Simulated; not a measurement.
**I(V) of Mg(0001) + 1 ML O (hollow) / vacuum / Mg(0001)**

Aim: the current through Mg(0001) + 1 ML O (hollow) / vacuum / Mg(0001) against voltage, with the density solved under bias.

Main program and level: unnamed code; plane-wave DFT, PBE, PAW files; relaxation of a short slab with its outermost layers held, in the first sound run; inputs show where later runs differ.

## (1) Starting point

The cell holds 9 atoms: 8 Mg and 1 O. Cell: a = 3.209 Å, b = 3.209 Å, c = 37.051 Å, α = 90.0°, β = 90.0°, γ = 120.0°. It derives from Mg. Vacuum lies along c.

Structure file:

```cif
data_structure
_symmetry_space_group_name_H-M 'P 1'
_symmetry_Int_Tables_number 1
_cell_length_a 3.2093
_cell_length_b 3.2093
_cell_length_c 37.0513
_cell_angle_alpha 90.000
_cell_angle_beta 90.000
_cell_angle_gamma 120.000
_cell_volume 330.48
loop_
_atom_site_label
_atom_site_type_symbol
_atom_site_fract_x
_atom_site_fract_y
_atom_site_fract_z
_atom_site_occupancy
Mg1 Mg 0.33333 0.66667 0.16194 1
Mg2 Mg 0.00000 0.00000 0.23225 1
Mg3 Mg 0.33333 0.66667 0.30256 1
Mg4 Mg 0.00000 0.00000 0.37287 1
O5 O 0.33333 0.66667 0.41121 1
Mg6 Mg 0.00000 0.00000 0.54616 1
Mg7 Mg 0.33333 0.66667 0.61647 1
Mg8 Mg 0.00000 0.00000 0.68678 1
Mg9 Mg 0.33333 0.66667 0.75709 1
```

## (2) Relaxing the junction's middle

The distances at the junction aren't known in advance. A short slab of four layers a side finds them cheaply; its lowest layers are held, and so are the top ones, which fixes the distance between the electrodes.

The input, input.yaml:

```yaml
crystal:
  lattice:
    - [3.20927, 0.0, 0.0]
    - [-1.604635, 2.7793093476, 0.0]
    - [0.0, 0.0, 37.0513359457]
  atoms:
    - { symbol: Mg, position: [0.3333333333, 0.6666666667, 0.1619374807] }
    - { symbol: Mg, position: [0.0, 0.0, 0.2322497902] }
    - { symbol: Mg, position: [0.3333333333, 0.6666666667, 0.3025620997] }
    - { symbol: Mg, position: [0.0, 0.0, 0.3728744092] }
    - { symbol: O, position: [0.3333333333, 0.6666666667, 0.4112089499] }
    - { symbol: Mg, position: [0.0, 0.0, 0.5461568505] }
    - { symbol: Mg, position: [0.3333333333, 0.6666666667, 0.61646916] }
    - { symbol: Mg, position: [0.0, 0.0, 0.6867814694] }
    - { symbol: Mg, position: [0.3333333333, 0.6666666667, 0.7570937789] }
kpoints:
  mp_grid: { grid: [9, 9, 1] }
hamiltonian:
  xc: pbe
scf:
  occupations: { method: fermi_dirac, width: 0.1 }
relax:
  f_tol: 0.03
  max_steps: 80
  constraints: [{ sites: [0, 1, 8, 7] }]
output:
  write_potential: true
  write_density: true
  volumetric_format: npy
```

Run with:

```sh
> dft run input.yaml --threads 8 --pin off --max-ram 14336MiB --backend cpu --events-out ev --progress --plain --runs-dir out
```

Numbers of over 12 decimals in the logs are rounded to 6 here.

What it wrote:

```text
Engine: dft, x86_64-unknown-linux-gnu
Pseudopotentials: kind: paw
Pseudopotential: Mg, paw, valence charge 10, recommended cutoff 420 eV (normal), Mg.paw
Pseudopotential: O, paw, valence charge 6, recommended cutoff 420 eV (normal), O.paw
Functional definition: PBE
  parameter kappa = 0.804
  parameter beta = 0.066725
  exchange = pbe_x(kappa = kappa, mu = beta*pi^2/3)
  correlation = pbe_c(beta = beta)
Crystal: 9 atoms, lattice volume = 330.481 Å³
Basis set: ecut = 420 eV, 6579 PW (Γ), exchange–correlation on 48×48×500 points (8 copies of the dense FFT grid, shifted against one another)
Bands: 52, of which v1, the nominal top of the filled ones, is band 43 counted from 1 (42 counted from 0)
Symmetry: 6 space group operations
Space group: P3m1 (ITA 156), of the structure as read, at distance tolerance 6.9e-5 Å
k-points: 12 of 81 (time reversal used)
Non-local potential: Mg, projectors of the file, l = 0: 3, l = 1: 2, l = 2: 1
Non-local potential: O, projectors of the file, l = 0: 2, l = 1: 2, l = 2: 1
PAW form: soft (Blöchl's): semilocal exchange-correlation on the pseudo side does not see the compensation charge
PAW one-centre angular grid: Mg, 110 points (default); XC on 64 Gauss nodes
PAW one-centre angular grid: O, 110 points (default); XC on 64 Gauss nodes
Initial density: superposition of atomic densities (neutral atoms: chi_scale 0, normalization atom), corrected by the library's trained network
Initial wavefunctions: pseudopotential atomic-orbital guess
Functional: x = pbe(κ = 0.804, μ = 0.219515), c = pbe(β = 0.066725)
SCF iter   1: F=—  HF=-15961.503710 eV  |F-HF|=—  |Δ(HF+E_count)|=         —  Δρ=3.62e-2  dr2=4.64e2  ethr=1.77e-3  ⟨swp⟩=13.4  Hψ=3126  notcnv=0  defer=3
preconditioner: auto → LDOS  [metal: Δε(μ)=0.040 eV  Ē_g=5.128 eV  σ=0.100 eV  W_gap=0.10  n_scr=24 (ndim 8)  ℏωp=9.1 eV  f_vac=0.352  D(μ)=3.40/eV (n_scr^D=16)  β→1.0]
SCF iter   2: F=—  HF=-15964.874682 eV  |F-HF|=—  |Δ(HF+E_count)|=    3.37e0  Δρ=1.42e-1  dr2=5.75e2  ethr=1.77e-3  ⟨swp⟩=6.1  Hψ=1203  notcnv=0  defer=4
SCF iter   3: F=—  HF=-15957.596229 eV  |F-HF|=—  |Δ(HF+E_count)|=    7.28e0  Δρ=8.11e-2  dr2=1.48e2  ethr=1.77e-3  ⟨swp⟩=3.8  Hψ=956  notcnv=0
SCF iter   4: F=—  HF=-15955.591399 eV  |F-HF|=—  |Δ(HF+E_count)|=    2.00e0  Δρ=2.22e-2  dr2=7.65e0  ethr=1.77e-3  ⟨swp⟩=2.6  Hψ=1002  notcnv=0  defer=3
SCF iter   5: F=—  HF=-15955.471278 eV  |F-HF|=—  |Δ(HF+E_count)|=   1.20e-1  Δρ=9.92e-3  dr2=6.72e-1  ethr=1.77e-3  ⟨swp⟩=1.3  Hψ=710  notcnv=0  defer=3
SCF iter   6: F=—  HF=-15955.448322 eV  |F-HF|=—  |Δ(HF+E_count)|=   2.30e-2  Δρ=6.47e-3  dr2=6.53e-1  ethr=7.82e-4  ⟨swp⟩=2.3  Hψ=710  notcnv=0  defer=5
SCF iter   7: F=—  HF=-15955.438938 eV  |F-HF|=—  |Δ(HF+E_count)|=   9.38e-3  Δρ=2.80e-4  dr2=4.10e-3  ethr=7.60e-4  ⟨swp⟩=1.5  Hψ=639  notcnv=0  defer=6
SCF iter   8: F=—  HF=-15955.438912 eV  |F-HF|=—  |Δ(HF+E_count)|=   2.66e-5  Δρ=3.71e-4  dr2=3.79e-3  ethr=4.77e-6  ⟨swp⟩=1.9  Hψ=698  notcnv=0  defer=5
SCF iter   9: F=—  HF=-15955.438892 eV  |F-HF|=—  |Δ(HF+E_count)|=   1.98e-5  Δρ=1.98e-4  dr2=1.08e-3  ethr=4.41e-6  ⟨swp⟩=1.0  Hψ=619  notcnv=0  defer=5
SCF iter  10: F=-15955.438862 eV  HF=-15955.438883 eV  |F-HF|=2.11e-5  |Δ(HF+E_count)|=   8.76e-6  Δρ=1.82e-5  dr2=2.15e-5  ethr=2.62e-8  ⟨swp⟩=10.7  Hψ=4252  notcnv=0
SCF 1 converged in 10 iterations: F = -15955.438862 eV  dr2 = 2.15e-5
  greatest PAW one-centre occupation: 1.000 electrons in one spin orbital (limit 2), on the Mg atom at site 2 (counted from 0), in its partial waves of l = 0
relax step   1: F+E_penalty+E_count = -15955.43886221 eV  Δ(F+E_penalty+E_count) = +0.000e0 eV  max|allowed force component| = 3.976e0 eV/Å  Δτ_max = 0.0000 Å  (10 SCF iters, dr2 threshold 2.25e-5 eV, accepted)
Initial density: handed on by an earlier stage of this run
Initial wavefunctions: those handed on with the density
SCF iter   1: F=—  HF=-15957.276974 eV  |F-HF|=—  |Δ(HF+E_count)|=         —  Δρ=2.05e-2  dr2=3.97e0  ethr=3.10e-3  ⟨swp⟩=7.7  Hψ=1720  notcnv=0  defer=1
preconditioner: auto → LDOS  [metal: Δε(μ)=0.082 eV  Ē_g=4.776 eV  σ=0.100 eV  W_gap=0.20  n_scr=24 (ndim 8)  ℏωp=9.1 eV  f_vac=0.356  D(μ)=4.43/eV (n_scr^D=18)  β→1.0]
SCF iter   2: F=—  HF=-15961.455388 eV  |F-HF|=—  |Δ(HF+E_count)|=    4.18e0  Δρ=1.14e-1  dr2=3.35e2  ethr=3.10e-3  ⟨swp⟩=3.0  Hψ=1026  notcnv=0  defer=6  recentre
SCF iter   3: F=—  HF=-15957.149161 eV  |F-HF|=—  |Δ(HF+E_count)|=    4.31e0  Δρ=1.56e-2  dr2=3.17e0  ethr=3.10e-3  ⟨swp⟩=2.8  Hψ=1053  notcnv=0  defer=1
SCF iter   4: F=—  HF=-15956.987490 eV  |F-HF|=—  |Δ(HF+E_count)|=   1.62e-1  Δρ=1.02e-2  dr2=1.72e0  ethr=3.10e-3  ⟨swp⟩=1.1  Hψ=721  notcnv=0  defer=1
SCF iter   5: F=—  HF=-15956.910322 eV  |F-HF|=—  |Δ(HF+E_count)|=   7.72e-2  Δρ=7.38e-4  dr2=4.03e-2  ethr=2.00e-3  ⟨swp⟩=1.8  Hψ=648  notcnv=0  defer=1
SCF iter   6: F=—  HF=-15956.909130 eV  |F-HF|=—  |Δ(HF+E_count)|=   1.19e-3  Δρ=1.01e-3  dr2=2.49e-2  ethr=4.69e-5  ⟨swp⟩=1.8  Hψ=761  notcnv=0  defer=5
SCF iter   7: F=—  HF=-15956.908869 eV  |F-HF|=—  |Δ(HF+E_count)|=   2.61e-4  Δρ=4.29e-4  dr2=4.09e-3  ethr=2.89e-5  ⟨swp⟩=1.0  Hψ=627  notcnv=0  defer=5
SCF iter   8: F=—  HF=-15956.908820 eV  |F-HF|=—  |Δ(HF+E_count)|=   4.93e-5  Δρ=1.66e-4  dr2=1.23e-3  ethr=4.75e-6  ⟨swp⟩=1.1  Hψ=620  notcnv=0  defer=5
SCF iter   9: F=—  HF=-15956.908802 eV  |F-HF|=—  |Δ(HF+E_count)|=   1.77e-5  Δρ=5.39e-5  dr2=1.34e-4  ethr=1.43e-6  ⟨swp⟩=1.1  Hψ=620  notcnv=0  defer=5
SCF iter  10: F=-15956.908798 eV  HF=-15956.908798 eV  |F-HF|=1.63e-7  |Δ(HF+E_count)|=   3.96e-6  Δρ=6.02e-6  dr2=2.20e-7  ethr=1.16e-7  ⟨swp⟩=9.6  Hψ=4159  notcnv=0
SCF 2 converged in 10 iterations: F = -15956.908798 eV  dr2 = 2.20e-7
  greatest PAW one-centre occupation: 1.000 electrons in one spin orbital (limit 2), on the Mg atom at site 7 (counted from 0), in its partial waves of l = 0
relax step   2: F+E_penalty+E_count = -15956.90879798 eV  Δ(F+E_penalty+E_count) = -1.470e0 eV  max|allowed force component| = 3.604e0 eV/Å  Δτ_max = 0.1949 Å  (10 SCF iters, dr2 threshold 1.00e-4 eV, accepted)
iter 1 solved again at ethr=1.05e-3 eV; its pass at ethr=3.10e-3 eV (dr2=9.05e-1 eV) is discarded
SCF iter   1: F=—  HF=-15958.272730 eV  |F-HF|=—  |Δ(HF+E_count)|=         —  Δρ=1.51e-2  dr2=9.07e-1  ethr=1.05e-3  ⟨swp⟩=1.0  Hψ=2245  notcnv=0  defer=1
preconditioner: auto → LDOS  [metal: Δε(μ)=0.055 eV  Ē_g=4.849 eV  σ=0.100 eV  W_gap=0.14  n_scr=24 (ndim 8)  ℏωp=9.1 eV  f_vac=0.358  D(μ)=4.86/eV (n_scr^D=18)  β→1.0]
SCF iter   2: F=—  HF=-15958.186809 eV  |F-HF|=—  |Δ(HF+E_count)|=   8.59e-2  Δρ=1.51e-2  dr2=6.97e-1  ethr=1.05e-3  ⟨swp⟩=3.6  Hψ=989  notcnv=0  defer=1
SCF iter   3: F=—  HF=-15958.073431 eV  |F-HF|=—  |Δ(HF+E_count)|=   1.13e-1  Δρ=1.99e-3  dr2=2.79e-2  ethr=8.10e-4  ⟨swp⟩=2.2  Hψ=953  notcnv=0  defer=6
SCF iter   4: F=—  HF=-15958.070182 eV  |F-HF|=—  |Δ(HF+E_count)|=   3.25e-3  Δρ=3.69e-4  dr2=2.22e-3  ethr=3.24e-5  ⟨swp⟩=2.0  Hψ=753  notcnv=0  defer=6
SCF iter   5: F=—  HF=-15958.070554 eV  |F-HF|=—  |Δ(HF+E_count)|=   3.73e-4  Δρ=1.12e-4  dr2=1.70e-4  ethr=2.58e-6  ⟨swp⟩=2.0  Hψ=731  notcnv=0  defer=6
SCF iter   6: F=-15958.070565 eV  HF=-15958.070574 eV  |F-HF|=9.02e-6  |Δ(HF+E_count)|=   1.95e-5  Δρ=3.30e-5  dr2=1.18e-5  ethr=1.16e-7  ⟨swp⟩=9.8  Hψ=4553  notcnv=0
SCF 3 converged in 6 iterations: F = -15958.070565 eV  dr2 = 1.18e-5
  greatest PAW one-centre occupation: 1.000 electrons in one spin orbital (limit 2), on the Mg atom at site 3 (counted from 0), in its partial waves of l = 0
relax step   3: F+E_penalty+E_count = -15958.07056468 eV  Δ(F+E_penalty+E_count) = -1.162e0 eV  max|allowed force component| = 2.252e0 eV/Å  Δτ_max = 0.1950 Å  (6 SCF iters, dr2 threshold 1.00e-4 eV, accepted)
[...]
relax step   4: F+E_penalty+E_count = -15958.58323324 eV  Δ(F+E_penalty+E_count) = -5.127e-1 eV  max|allowed force component| = 7.953e-1 eV/Å  Δτ_max = 0.1947 Å  (6 SCF iters, dr2 threshold 1.00e-4 eV, accepted)
[...]
relax step   5: F+E_penalty+E_count = -15958.68781234 eV  Δ(F+E_penalty+E_count) = -1.046e-1 eV  max|allowed force component| = 2.856e-1 eV/Å  Δτ_max = 0.1930 Å  (6 SCF iters, dr2 threshold 7.89e-5 eV, accepted)
[...]
relax step   6: F+E_penalty+E_count = -15958.72049812 eV  Δ(F+E_penalty+E_count) = -3.269e-2 eV  max|allowed force component| = 7.317e-2 eV/Å  Δτ_max = 0.1944 Å  (6 SCF iters, dr2 threshold 1.02e-5 eV, accepted)
[...]
relax step   7: F+E_penalty+E_count = -15958.74008744 eV  Δ(F+E_penalty+E_count) = -1.959e-2 eV  max|allowed force component| = 5.059e-2 eV/Å  Δτ_max = 0.1975 Å  (8 SCF iters, accepted)
[...]
relax step   8: F+E_penalty+E_count = -15958.75112526 eV  Δ(F+E_penalty+E_count) = -1.104e-2 eV  max|allowed force component| = 3.365e-2 eV/Å  Δτ_max = 0.1950 Å  (8 SCF iters, accepted)
[...]
relax step   9: F+E_penalty+E_count = -15958.75323971 eV  Δ(F+E_penalty+E_count) = -2.114e-3 eV  max|allowed force component| = 1.850e-2 eV/Å  Δτ_max = 0.0837 Å  (8 SCF iters, accepted)
SCF iter   1: F=—  HF=-15958.756996 eV  |F-HF|=—  |Δ(HF+E_count)|=         —  Δρ=1.37e-3  dr2=1.37e-2  ethr=2.42e-4  ⟨swp⟩=3.2  Hψ=1118  notcnv=0  defer=3
preconditioner: auto → LDOS  [metal: Δε(μ)=0.060 eV  Ē_g=5.490 eV  σ=0.100 eV  W_gap=0.15  n_scr=24 (ndim 8)  ℏωp=9.1 eV  f_vac=0.378  D(μ)=4.83/eV (n_scr^D=18)  β→1.0]
SCF iter   2: F=—  HF=-15958.755378 eV  |F-HF|=—  |Δ(HF+E_count)|=   1.62e-3  Δρ=8.99e-4  dr2=8.45e-3  ethr=1.59e-5  ⟨swp⟩=2.1  Hψ=929  notcnv=0  defer=3
SCF iter   3: F=—  HF=-15958.753359 eV  |F-HF|=—  |Δ(HF+E_count)|=   2.02e-3  Δρ=8.96e-5  dr2=4.63e-5  ethr=9.82e-6  ⟨swp⟩=2.0  Hψ=747  notcnv=0  defer=3
SCF iter   4: F=—  HF=-15958.753325 eV  |F-HF|=—  |Δ(HF+E_count)|=   3.37e-5  Δρ=6.28e-5  dr2=1.17e-5  ethr=5.39e-8  ⟨swp⟩=2.6  Hψ=822  notcnv=0  defer=3
SCF iter   5: F=—  HF=-15958.753323 eV  |F-HF|=—  |Δ(HF+E_count)|=   1.91e-6  Δρ=1.52e-5  dr2=1.11e-6  ethr=1.36e-8  ⟨swp⟩=2.0  Hψ=741  notcnv=0  defer=3
SCF iter   6: F=—  HF=-15958.753323 eV  |F-HF|=—  |Δ(HF+E_count)|=   2.57e-8  Δρ=3.50e-6  dr2=1.10e-7  ethr=1.29e-9  ⟨swp⟩=2.0  Hψ=764  notcnv=0  defer=3
SCF iter   7: F=-15958.753323 eV  HF=-15958.753323 eV  |F-HF|=5.34e-9  |Δ(HF+E_count)|=   6.30e-9  Δρ=7.53e-7  dr2=7.75e-9  ethr=1.16e-10  ⟨swp⟩=9.1  Hψ=3513  notcnv=0
SCF 10 converged in 7 iterations: F = -15958.753323 eV  dr2 = 7.75e-9
relax step  10: F+E_penalty+E_count = -15958.75332296 eV  Δ(F+E_penalty+E_count) = -8.325e-5 eV  max|allowed force component| = 1.575e-2 eV/Å  Δτ_max = 0.0340 Å  (7 SCF iters, accepted)
NSCF: frozen V_eff on 12 k-points
the band table was solved once a step of the walk had ended and its energy, with any forces and stress, was formed, with the checks that follow a solve (2999 applications of the Hamiltonian). They found nothing against the state; the energy, forces and stress were not computed again (output.eigenvalues in the input reference)
WARN: The output density's exchange-correlation potential varies sharply where the density is thin. Do not read a vacuum level from v_tot or v_xc, or from such a field of the output density. On a cell that repeats whose density bears no net charge and no dipole along the vacuum's axis use v_es (v_loc + v_h of the components); under efield.dipole_correction with no amplitude use v_es + v_field, which holds any externa [...]
SCF converged after 7 iterations
Free energy (F): -15958.753323 eV
Harris-Foulkes:  -15958.753323 eV  (|F-HF|=5.34e-9)
Internal energy: -15958.602648 eV  (E = F + TS)
E sigma→0 (E₀):  -15958.677986 eV
Entropy (-TS):   -0.150675 eV (-16.742 meV/atom)
Fermi energy:    1.813384 eV
--- Per-component energies (eV) ---
  E_band       = -3209.424480
  E_kinetic    = 776.284670
  E_local      = -60421.901690  (includes V_loc(G=0)·N_el)
  E_nonlocal   = 813.566141
  E_hartree    = 28135.503249
  E_xc         = -301.114610
  E_vxc        = -387.314618  (∫ρ·V_xc dr)
  E_paw        = -2498.049238  (= ΣΔE_a)
  E_vpaw       = -261.063201  (= ΣTr[D̂ρ^β])
  E_aug_tail   = 0.002463  (compensation charges beyond the density's cutoff)
  E_ewald      = 17537.106368
  E_smearing   = -0.150675  (= −TS)
  E_closure    = -0.000000  (closes the sum)
  Σ components = -15958.753323   (vs F -15958.753323, Δ=0.00e0)
--- Forces (eV/Å), atoms counted from 1 ---
  atom   1  Mg     0.00000000    -0.00000000    -0.04089020
  atom   2  Mg    -0.00000000     0.00000000     0.05582319
  atom   3  Mg     0.00000000    -0.00000000    -0.01439934
  atom   4  Mg     0.00000000    -0.00000000     0.01574706
  atom   5  O     -0.00000000     0.00000000    -0.00282302
  atom   6  Mg     0.00000000     0.00000000    -0.00367536
  atom   7  Mg     0.00000000    -0.00000000     0.00687835
  atom   8  Mg     0.00000000     0.00000000    -0.05828424
  atom   9  Mg     0.00000000    -0.00000000     0.04159010
  max |Σ_I F_I| component: 3.35e-5 eV/Å
--- Band table (eV; the first three rows and the last of 12) ---
  k-point 0: bands = [... 39 lower, -2.2150, -2.2150, -0.9554, -0.9146, 0.7770, 1.0889, 2.6869, 3.1855, ... 5 higher]
  k-point 1: bands = [... 39 lower, -2.4523, -2.2410, -0.7154, -0.6717, 1.0041, 1.3662, 2.9146, 3.4381, ... 5 higher]
  k-point 2: bands = [... 39 lower, -1.9630, -1.7444, -0.0293, -0.0027, 1.6802, 2.0856, 3.5587, 4.1244, ... 5 higher]
  k-point 11: bands = [... 39 lower, 1.6481, 1.6674, 1.7197, 2.1898, 2.2045, 2.2133, 2.3533, 2.7314, ... 5 higher]
--- Relaxed structure (10 steps of the walk, 10 accepted, 0 SCFs on fresh bases) ---
  F+E_penalty+E_count = -15958.75332296 eV   max|allowed force component| = 1.575e-2 eV/Å
  atoms:
    - { symbol: Mg, position: [0.333333, 0.666667, 0.161937] }
    - { symbol: Mg, position: [0.0, -3.0839528462168923e-17, 0.2322497902] }
    - { symbol: Mg, position: [0.333333, 0.666667, 0.303267] }
    - { symbol: Mg, position: [0, -3.083952846216895e-17, 0.372862] }
    - { symbol: O, position: [0.333333, 0.666667, 0.371292] }
    - { symbol: Mg, position: [0.0, -3.0839528462168923e-17, 0.545667] }
    - { symbol: Mg, position: [0.333333, 0.666667, 0.617099] }
    - { symbol: Mg, position: [0.0, -3.0839528462168923e-17, 0.686781] }
    - { symbol: Mg, position: [0.333333, 0.666667, 0.757094] }
```

It took 20 s on 8 threads of Intel Xeon Platinum 8488C (Sapphire Rapids), shared host; peak memory 1.1 GiB; 2.4 min of CPU time.

Step by step:

```csv
step,energy less that of the first step (eV),largest force component (eV/Å)
1,0.0000,3.9760
2,-1.4699,3.6041
3,-2.6317,2.2523
4,-3.1444,0.7953
5,-3.2489,0.2856
6,-3.2816,0.0732
7,-3.3012,0.0506
8,-3.3123,0.0336
9,-3.3144,0.0185
10,-3.3145,0.0157
```

The run keeps the 6 symmetry operations that it works with, so distortions that break them were not tested.

The atoms that moved most (Å):

```
atom     dx     dy      dz  length
  O5  0.000  0.000  -1.479   1.479
 Mg3  0.000  0.000   0.026   0.026
 Mg7  0.000  0.000   0.023   0.023
 Mg6  0.000  0.000  -0.018   0.018
```

This step gave:

```yaml
free_energy: -15958.7533 eV
energy_at_zero_smearing: -15958.6780 eV
fermi_energy: 1.813 eV
```

The largest force component on a free atom ends at 0.016 eV/Å, under the tolerance of 0.03, after 10 steps.

[end of part 1 of 2]

[Logs are printed without paths, hosts, clocks, repeated set-up lines and the standing remarks that a program may print on its own settings, such as how far it seeks lower states.]

[Hosts, paths, dates, database ids (printed as entryN), source tags and the programs' standing remarks are cut or masked in the printed files.]
